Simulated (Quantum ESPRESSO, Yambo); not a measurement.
Planning a run of Yambo 5.3.0 on MoSe2 (2H monolayer). The input:

```
HF_and_locXC
gw0
dyson
cohsex
em1s
rim_cut
rim_w
RandQpts= 3000000
RandGvec= 100 RL
CUTGeo= "slab z"
RandGvecW= 9 RL
EXXRLvcs= 104 Ry
VXCRLvcs= 416 Ry
Chimod= "HARTREE"
% BndsRnXs
 1 | 125 |
%
NGsBlkXs= 8 Ry
% LongDrXs
 1 | 1 | 0 |
%
% GbndRnge
 1 | 125 |
%
DysSolver= "n"
ExtendOut
% QPkrange
 12 | 12 | 30 | 33 |
 1 | 1 | 30 | 33 |
%
```

```sh
OMP_NUM_THREADS=1 mpirun -n 8 yambo -F gw4.in -J gw4 -C gw4 > gw4.log
```

The stored states that it reads are on a 9×9×1 mesh. The cell holds 3 atoms: 1 Mo and 2 Se. Its edges and angles: a = 3.321 Å, b = 3.321 Å, c = 16.000 Å, α = 90.0°, β = 90.0°, γ = 120.0°. Vacuum lies along c.

**Question.** How long will it take on 8 MPI ranks of Arm Neoverse V2, shared host, and how much memory?

It took 7.5 min; on shared hardware allow 3.7 min to 15 min. Peak host memory was 12 GiB.

The screening grows as filled bands × empty bands × pairs of k points, times the square of the screening basis for the matrix.

[Paths, hosts, dates, memory and timing lines, banners, echoed tables and standing remarks are left out of the program output.]

[Logs are printed without paths, hosts, clocks, repeated set-up lines and the standing remarks that a program may print on its own settings, such as how far it seeks lower states.]

[Runs of the session that timed out or met a known fault of the program may be left out.]

[Hosts, paths, dates, database ids (printed as entryN), source tags and the programs' standing remarks are cut or masked in the printed files.]

[This study's Quantum ESPRESSO runs used version 7.5.]
